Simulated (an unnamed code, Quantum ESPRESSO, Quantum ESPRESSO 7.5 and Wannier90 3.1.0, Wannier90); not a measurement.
**straight Os chain, spacing 2.28 Å: Wannier functions and conductance**

Aim: a Wannier model and the conductance steps that follow from it, for this wire: straight Os chain, spacing 2.28 Å.

Method: plane-wave DFT, PBE, PseudoDojo norm-conserving pseudopotentials (cross-check by the unnamed code with PAW datasets), in Quantum ESPRESSO 7.5 and Wannier90 3.1.0.

## 1. The structure

The cell holds 1 atom: 1 Os. Its edges and angles: a = 8.000 Å, b = 8.000 Å, c = 2.280 Å, α = 90.0°, β = 90.0°, γ = 90.0°. Vacuum lies along a and b. The structure's axis is c.

As a file:

```cif
data_structure
_symmetry_space_group_name_H-M 'P 1'
_symmetry_Int_Tables_number 1
_cell_length_a 8.0000
_cell_length_b 8.0000
_cell_length_c 2.2800
_cell_angle_alpha 90.000
_cell_angle_beta 90.000
_cell_angle_gamma 90.000
_cell_volume 145.92
loop_
_atom_site_label
_atom_site_type_symbol
_atom_site_fract_x
_atom_site_fract_y
_atom_site_fract_z
_atom_site_occupancy
Os1 Os 0.00000 0.00000 0.00000 1
```

## 2. Self-consistent run

File scf.in:

```
&control
  prefix = 'scf'
  outdir = './out'
  pseudo_dir = './pseudo'
  calculation = 'scf'
  tprnfor = .true.
/
&system
  ibrav = 0
  nat = 1
  ntyp = 1
  ecutwfc = 66
  ecutrho = 264
  occupations = 'smearing'
  smearing = 'mv'
  degauss = 0.005
/
&electrons
  conv_thr = 1e-07
  mixing_beta = 0.4
  electron_maxstep = 120
  mixing_mode = 'local-TF'
/
ATOMIC_SPECIES
  Os  190.2300  Os.dojo-sr-pbe-0.4.1-standard.upf
CELL_PARAMETERS angstrom
  8.00000000000000 0.00000000000000 0.00000000000000
  0.00000000000000 8.00000000000000 0.00000000000000
  0.00000000000000 0.00000000000000 2.28000000000000
ATOMIC_POSITIONS crystal
  Os  0.000000000000 0.000000000000 0.000000000000
K_POINTS automatic
  1 1 32 0 0 0
```

Launch:

```
$ OMP_NUM_THREADS=1 mpirun -n 4 pw.x -nk 2 -in scf.in > scf.out
```

The program printed:

```text
Program PWSCF v.7.5 starts
[citation notice left out]

     Parallel version (MPI & OpenMP), running on       4 processor cores
     Number of MPI processes:                 4
     Threads/MPI process:                     1

     MPI processes distributed on     1 nodes
[...]
Current dimensions of program PWSCF are:
     Max number of different atomic species (ntypx) = 10
     Max number of k-points (npk) =  40000
     Max angular momentum in pseudopotentials (lmaxx) =  4
     Message from routine setup:
     using ibrav=0 with symmetry is DISCOURAGED, use correct ibrav instead

     K-points division:     npool     =       2
     R & G space division:  proc/nbgrp/npool/nimage =       2
     Subspace diagonalization in iterative solution of the eigenvalue problem:
     a serial algorithm will be used

     Parallelization info
     --------------------
     sticks:   dense  smooth     PW     G-vecs:    dense   smooth      PW
     Min        2404    2404    716                35663    35663    5738
     Max        2405    2405    717                35664    35664    5739
     Sum        4809    4809   1433                71327    71327   11477

     Using Slab Decomposition

     bravais-lattice index     =            0
     lattice parameter (alat)  =      15.1178  a.u.
     unit-cell volume          =     984.7170 (a.u.)^3
     number of atoms/cell      =            1
     number of atomic types    =            1
     number of electrons       =        16.00
     number of Kohn-Sham states=           12
     kinetic-energy cutoff     =      66.0000  Ry
     charge density cutoff     =     264.0000  Ry
     scf convergence threshold =      1.0E-07
     mixing beta               =       0.4000
     number of iterations used =            8  local-TF  mixing
     Exchange-correlation= PBE
                           (   1   4   3   4   0   0   0)

     celldm(1)=  15.117809  celldm(2)=   0.000000  celldm(3)=   0.000000
     celldm(4)=   0.000000  celldm(5)=   0.000000  celldm(6)=   0.000000

     crystal axes: (cart. coord. in units of alat)
               a(1) = (   1.000000   0.000000   0.000000 )
               a(2) = (   0.000000   1.000000   0.000000 )
               a(3) = (   0.000000   0.000000   0.285000 )

     reciprocal axes: (cart. coord. in units 2 pi/alat)
               b(1) = (  1.000000  0.000000  0.000000 )
               b(2) = (  0.000000  1.000000  0.000000 )
               b(3) = (  0.000000  0.000000  3.508772 )

     PseudoPot. # 1 for Os read from file:
     ./pseudo/Os.dojo-sr-pbe-0.4.1-standard.upf
     Pseudo is Norm-conserving + core correction, Zval = 16.0
     Generated using ONCVPSP code by D. R. Hamann
     Using radial grid of 1344 points,  8 beta functions with:
                l(1) =   0
                l(2) =   0
                l(3) =   1
                l(4) =   1
                l(5) =   2
                l(6) =   2
                l(7) =   3
                l(8) =   3

     atomic species   valence    mass     pseudopotential
     Os               16.00   190.23000     Os( 1.00)

     16 Sym. Ops., with inversion, found

   Cartesian axes

     site n.     atom                  positions (alat units)
         1        Os     tau(   1) = (   0.0000000   0.0000000   0.0000000  )

     number of k points=    17  Marzari-Vanderbilt smearing, width (Ry)=  0.0050
                       cart. coord. in units 2pi/alat
        k(    1) = (   0.0000000   0.0000000   0.0000000), wk =   0.0625000
        k(    2) = (   0.0000000   0.0000000   0.1096491), wk =   0.1250000
        k(    3) = (   0.0000000   0.0000000   0.2192982), wk =   0.1250000
        k(    4) = (   0.0000000   0.0000000   0.3289474), wk =   0.1250000
        k(    5) = (   0.0000000   0.0000000   0.4385965), wk =   0.1250000
        k(    6) = (   0.0000000   0.0000000   0.5482456), wk =   0.1250000
        k(    7) = (   0.0000000   0.0000000   0.6578947), wk =   0.1250000
        k(    8) = (   0.0000000   0.0000000   0.7675439), wk =   0.1250000
        k(    9) = (   0.0000000   0.0000000   0.8771930), wk =   0.1250000
        k(   10) = (   0.0000000   0.0000000   0.9868421), wk =   0.1250000
[...]
k(   17) = (   0.0000000   0.0000000  -1.7543860), wk =   0.0625000

     Dense  grid:    71327 G-vectors     FFT dimensions: (  80,  80,  24)

     Estimated max dynamical RAM per process >      48.85 MB

     Estimated total dynamical RAM >     177.99 MB

     Initial potential from superposition of free atoms

     starting charge      15.9998, renormalised to      16.0000

     negative rho (up, down):  2.639E-06 0.000E+00
     Starting wfcs are   10 randomized atomic wfcs +    2 random wfcs

     total cpu time spent up to now is        0.8 secs

     per-process dynamical memory:    28.8 Mb

     Self-consistent Calculation

     iteration #  1     ecut=    66.00 Ry     beta= 0.40
     Davidson diagonalization with overlap
     ethr =  1.00E-02,  avg # of iterations =  6.8

     Threshold (ethr) on eigenvalues was too large:
     Diagonalizing with lowered threshold

     Davidson diagonalization with overlap
     ethr =  2.07E-04,  avg # of iterations =  3.1

     total cpu time spent up to now is        2.2 secs

     total energy              =    -202.01894354 Ry
     estimated scf accuracy    <       0.03324402 Ry

     iteration #  2     ecut=    66.00 Ry     beta= 0.40
[...]
total energy              =    -202.01284153 Ry
     estimated scf accuracy    <       0.01703838 Ry

     iteration #  3     ecut=    66.00 Ry     beta= 0.40
[...]
total energy              =    -202.01351586 Ry
     estimated scf accuracy    <       0.00206782 Ry

     iteration #  4     ecut=    66.00 Ry     beta= 0.40
[...]
total energy              =    -202.01335848 Ry
     estimated scf accuracy    <       0.00067920 Ry

     iteration #  5     ecut=    66.00 Ry     beta= 0.40
[...]
total energy              =    -202.01343579 Ry
     estimated scf accuracy    <       0.00005284 Ry

     iteration #  6     ecut=    66.00 Ry     beta= 0.40
[...]
total energy              =    -202.01348305 Ry
     estimated scf accuracy    <       0.00002352 Ry

     iteration #  7     ecut=    66.00 Ry     beta= 0.40
[...]
total energy              =    -202.01348874 Ry
     estimated scf accuracy    <       0.00000124 Ry

     iteration #  8     ecut=    66.00 Ry     beta= 0.40
[...]
total energy              =    -202.01348991 Ry
     estimated scf accuracy    <       0.00000039 Ry

     iteration #  9     ecut=    66.00 Ry     beta= 0.40
[...]
End of self-consistent calculation

          k = 0.0000 0.0000 0.0000 (  8979 PWs)   bands (ev):

   -88.2455 -47.4672 -47.4672 -46.5609  -9.0451  -4.6020  -3.7672  -3.7624
     0.2659   0.2659   0.8109   0.8109

          k = 0.0000 0.0000 0.1096 (  8959 PWs)   bands (ev):

   -88.2429 -47.4643 -47.4643 -46.5890  -8.9535  -4.5790  -3.7527  -3.7479
     0.0098   0.0098   1.0028   1.0028

          k = 0.0000 0.0000 0.2193 (  8955 PWs)   bands (ev):

   -88.2353 -47.4555 -47.4555 -46.6719  -8.6807  -4.5101  -3.7094  -3.7048
    -0.4670  -0.4670   1.3003   1.3003

          k = 0.0000 0.0000 0.3289 (  8967 PWs)   bands (ev):

   -88.2230 -47.4412 -47.4412 -46.8051  -8.2328  -4.3961  -3.6383  -3.6339
    -1.0261  -1.0261   1.5982   1.5982

          k = 0.0000 0.0000 0.4386 (  8975 PWs)   bands (ev):

   -88.2063 -47.4219 -47.4219 -46.9819  -7.6192  -4.2378  -3.5410  -3.5369
    -1.6323  -1.6323   1.9021   1.9021

          k = 0.0000 0.0000 0.5482 (  8955 PWs)   bands (ev):

   -88.1859 -47.3984 -47.3984 -47.1935  -6.8531  -4.0370  -3.4200  -3.4162
    -2.2607  -2.2607   2.2256   2.2256

[...]
the Fermi energy is    -2.3687 ev

!    total energy              =    -202.01348990 Ry
     estimated scf accuracy    <       0.00000001 Ry
     smearing contrib. (-TS)   =       0.00008686 Ry
     internal energy E=F+TS    =    -202.01357675 Ry

     The total energy is F=E-TS. E is the sum of the following terms:
     one-electron contribution =    -272.83751665 Ry
     hartree contribution      =     132.14587784 Ry
     xc contribution           =     -40.97796348 Ry
     ewald contribution        =     -20.34397447 Ry

     convergence has been achieved in   9 iterations

     Forces acting on atoms (cartesian axes, Ry/au):

     atom    1 type  1   force =     0.00000000    0.00000000    0.00000000

     Total force =     0.000000     Total SCF correction =     0.000000

[...]
=------------------------------------------------------------------------------=
   JOB DONE.
=------------------------------------------------------------------------------=
```

Wall time 7.7 s (4 MPI ranks of Intel Xeon Platinum 8488C (Sapphire Rapids), shared host); peak memory 0.33 GiB; 29 s of CPU time.

Read from the output:

```
free energy  : -2748.5336 eV
Fermi energy : -2.369 eV
```

The program's own clock; routines nest. Time by routine:

| routine | wall time (s) | calls |
| --- | --- | --- |
| PWSCF | 6.87 | 1 |
| electrons | 6 | 1 |
| c_bands | 3.96 | 10 |
| cegterg | 3.22 | 90 |
| h_psi | 2.9 | 301 |
| fftw | 2.76 | 6232 |
| vloc_psi | 2.61 | 301 |
| mix_rho | 1.03 | 10 |
| sum_band | 0.75 | 10 |
| init_run | 0.74 | 1 |
| fft | 0.56 | 111 |
| hinit0 | 0.5 | 1 |
| ffts | 0.46 | 636 |
| init_us_2 | 0.26 | 198 |

The run needed 9 iterations to bring the estimated error under 1e-07 Ry.

## 3. Full uniform mesh without symmetry

Wannier90 needs the states on a whole uniform mesh, listed point by point, without symmetry.

File nscf.in:

```
&control
  prefix = 'nscf'
  outdir = './out'
  pseudo_dir = './pseudo'
  calculation = 'nscf'
/
&system
  ibrav = 0
  nat = 1
  ntyp = 1
  ecutwfc = 66
  ecutrho = 264
  occupations = 'smearing'
  smearing = 'mv'
  degauss = 0.005
  nosym = .true.
  noinv = .true.
  nbnd = 37
/
&electrons
  conv_thr = 1e-08
  mixing_beta = 0.4
  electron_maxstep = 120
  mixing_mode = 'local-TF'
  diago_full_acc = .true.
/
ATOMIC_SPECIES
  Os  190.2300  Os.dojo-sr-pbe-0.4.1-standard.upf
CELL_PARAMETERS angstrom
  8.00000000000000 0.00000000000000 0.00000000000000
  0.00000000000000 8.00000000000000 0.00000000000000
  0.00000000000000 0.00000000000000 2.28000000000000
ATOMIC_POSITIONS crystal
  Os  0.000000000000 0.000000000000 0.000000000000
K_POINTS crystal
16
  0.0000000000 0.0000000000 0.0000000000 0.0625
  0.0000000000 0.0000000000 0.0625000000 0.0625
  0.0000000000 0.0000000000 0.1250000000 0.0625
  0.0000000000 0.0000000000 0.1875000000 0.0625
  0.0000000000 0.0000000000 0.2500000000 0.0625
  0.0000000000 0.0000000000 0.3125000000 0.0625
  0.0000000000 0.0000000000 0.3750000000 0.0625
  0.0000000000 0.0000000000 0.4375000000 0.0625
  0.0000000000 0.0000000000 0.5000000000 0.0625
  0.0000000000 0.0000000000 0.5625000000 0.0625
  0.0000000000 0.0000000000 0.6250000000 0.0625
  0.0000000000 0.0000000000 0.6875000000 0.0625
  0.0000000000 0.0000000000 0.7500000000 0.0625
  0.0000000000 0.0000000000 0.8125000000 0.0625
  0.0000000000 0.0000000000 0.8750000000 0.0625
  0.0000000000 0.0000000000 0.9375000000 0.0625
```

Launch:

```
$ cp -r out/scf.save out/nscf.save
$ cp out/scf.xml out/nscf.xml
$ OMP_NUM_THREADS=1 mpirun -n 4 pw.x -nk 1 -in nscf.in > nscf.out
```

The program printed:

```text
[banner, memory and clock lines left out]
Program PWSCF v.7.5 starts
[citation notice left out]

[...]
bravais-lattice index     =            0
     lattice parameter (alat)  =      15.1178  a.u.
     unit-cell volume          =     984.7170 (a.u.)^3
     number of atoms/cell      =            1
     number of atomic types    =            1
     number of electrons       =        16.00
     number of Kohn-Sham states=           37
     kinetic-energy cutoff     =      66.0000  Ry
     charge density cutoff     =     264.0000  Ry
     Exchange-correlation= PBE
                           (   1   4   3   4   0   0   0)

[...]
PseudoPot. # 1 for Os read from file:
     ./pseudo/Os.dojo-sr-pbe-0.4.1-standard.upf
     Pseudo is Norm-conserving + core correction, Zval = 16.0
     Generated using ONCVPSP code by D. R. Hamann
     Using radial grid of 1344 points,  8 beta functions with:
                l(1) =   0
                l(2) =   0
                l(3) =   1
                l(4) =   1
                l(5) =   2
                l(6) =   2
                l(7) =   3
                l(8) =   3

     atomic species   valence    mass     pseudopotential
     Os               16.00   190.23000     Os( 1.00)

     No symmetry found

[...]
number of k points=    16  Marzari-Vanderbilt smearing, width (Ry)=  0.0050
[...]
Dense  grid:    71327 G-vectors     FFT dimensions: (  80,  80,  24)

     The potential is recalculated from file :
     ./out/nscf.save/charge-density

     Starting wfcs are   10 randomized atomic wfcs +   27 random wfcs

     Band Structure Calculation
     Davidson diagonalization with overlap

     ethr =  6.25E-11,  avg # of iterations = 40.9

     End of band structure calculation

          k = 0.0000 0.0000 0.0000 (  8979 PWs)   bands (ev):

   -88.2477 -47.4693 -47.4693 -46.5630  -9.0467  -4.6029  -3.7686  -3.7638
     0.2655   0.2655   0.8092   0.8092   2.4797   3.7082   5.2045   5.2045
     5.6149   5.8928   8.4335   8.4335  10.0119  10.3953  11.1835  11.1835
    12.4592  12.7379  12.7379  12.7714  12.8426  13.2815  18.0240  18.0240
    18.6702  18.6702  19.4250  20.0082  22.2527

          k = 0.0000 0.0000 0.2193 (  8955 PWs)   bands (ev):

   -88.2376 -47.4576 -47.4576 -46.6739  -8.6824  -4.5110  -3.7107  -3.7061
    -0.4681  -0.4681   1.2993   1.2993   2.5898   3.8152   5.3580   5.3580
     5.7152   6.0037   8.6370   8.6370  10.1171  10.4815  11.3314  11.3314
    12.5722  12.8529  12.8620  12.8620  12.9473  13.3856  18.2380  18.2380
    18.8707  18.8707  19.5340  20.0768  22.1151

[...]
the Fermi energy is    -2.3733 ev
     (compare with:    -2.3687 eV, computed in scf)

[...]
```

The job ended after 12 s (4 MPI ranks; peak memory 0.24 GiB; 46 s of CPU time).

Read from the output:

* Fermi energy: -2.373 eV

The program's own clock; routines nest. Time by routine:

| routine | wall time (s) | calls |
| --- | --- | --- |
| PWSCF | 11.13 | 1 |
| electrons | 10.52 | 1 |
| c_bands | 10.52 | 1 |
| cegterg | 10.04 | 40 |
| h_psi | 6.87 | 711 |
| vloc_psi | 6.27 | 711 |
| fftw | 5.62 | 24492 |
| cdiaghg | 0.82 | 671 |
| init_run | 0.5 | 1 |
| hinit0 | 0.46 | 1 |
| fft | 0.45 | 11 |
| h_psi:calbec | 0.3 | 711 |
| calbec | 0.3 | 711 |
| add_vuspsi | 0.22 | 711 |

## 4. Neighbour list from wannier90 -pp, with dis_win_max − E_F = 9.0

A first try, with customary settings: the .win file sets projections and windows, and states in the frozen window are kept exactly.

File wan_try.win:

```
num_wann = 9
num_bands = 37
num_iter = 200
num_print_cycles = 20
conv_tol = 1e-8
conv_window = 5
guiding_centres = true
dis_num_iter = 1500
dis_conv_tol = 1e-8
dis_win_min = -13.3687
dis_win_max = 6.6313
dis_froz_max = -0.8687
search_shells = 120
fermi_energy = -2.3687

transport = true
transport_mode = bulk
one_dim_axis = z
dist_cutoff = 18.14
dist_cutoff_mode = one_dim
tran_win_min = -4.0
tran_win_max = 2.0
tran_energy_step = 0.02

bands_plot = true
bands_num_points = 96
begin kpoint_path
G 0.0 0.0 0.0 Z 0.0 0.0 0.5
end kpoint_path

begin projections
Os:s;p;d
end projections

begin unit_cell_cart
ang
  8.0000000000 0.0000000000 0.0000000000
  0.0000000000 8.0000000000 0.0000000000
  0.0000000000 0.0000000000 2.2800000000
end unit_cell_cart

begin atoms_frac
  Os 0.0000000000 0.0000000000 0.0000000000
end atoms_frac

mp_grid = 1 1 16
begin kpoints
  0.0 0.0 0.0000000000
  0.0 0.0 0.0625000000
  0.0 0.0 0.1250000000
  0.0 0.0 0.1875000000
  0.0 0.0 0.2500000000
  0.0 0.0 0.3125000000
  0.0 0.0 0.3750000000
  0.0 0.0 0.4375000000
  0.0 0.0 0.5000000000
  0.0 0.0 0.5625000000
  0.0 0.0 0.6250000000
  0.0 0.0 0.6875000000
  0.0 0.0 0.7500000000
  0.0 0.0 0.8125000000
  0.0 0.0 0.8750000000
  0.0 0.0 0.9375000000
end kpoints
```

Launch:

```
$ OMP_NUM_THREADS=1 wannier90.x -pp wan_try > wan_try.pp.log
```

## 5. Overlaps and projections

The follow-up step for that run.

File wan_try.p2w.in:

```
&inputpp
  prefix = 'nscf'
  outdir = './out'
  seedname = 'wan_try'
  write_mmn = .true.
  write_amn = .true.
  write_unk = .false.
/
```

Launch:

```
$ OMP_NUM_THREADS=1 mpirun -n 4 pw2wannier90.x -in wan_try.p2w.in > wan_try.p2w.out
```

The job ended after 6.7 s (4 MPI ranks; peak memory 0.22 GiB).

(Part 1 of 6 ends here.)

[Logs are printed without paths, hosts, clocks, repeated set-up lines and the standing remarks that a program may print on its own settings, such as how far it seeks lower states.]

[Hosts, paths, dates, database ids (printed as entryN), source tags and the programs' standing remarks are cut or masked in the printed files.]

[Maps of the electrostatic potential energy from the unnamed code leave out the sawtooth potential of an applied field or a dipole correction, so their vacuum need not be flat; planar profiles and work functions include it.]
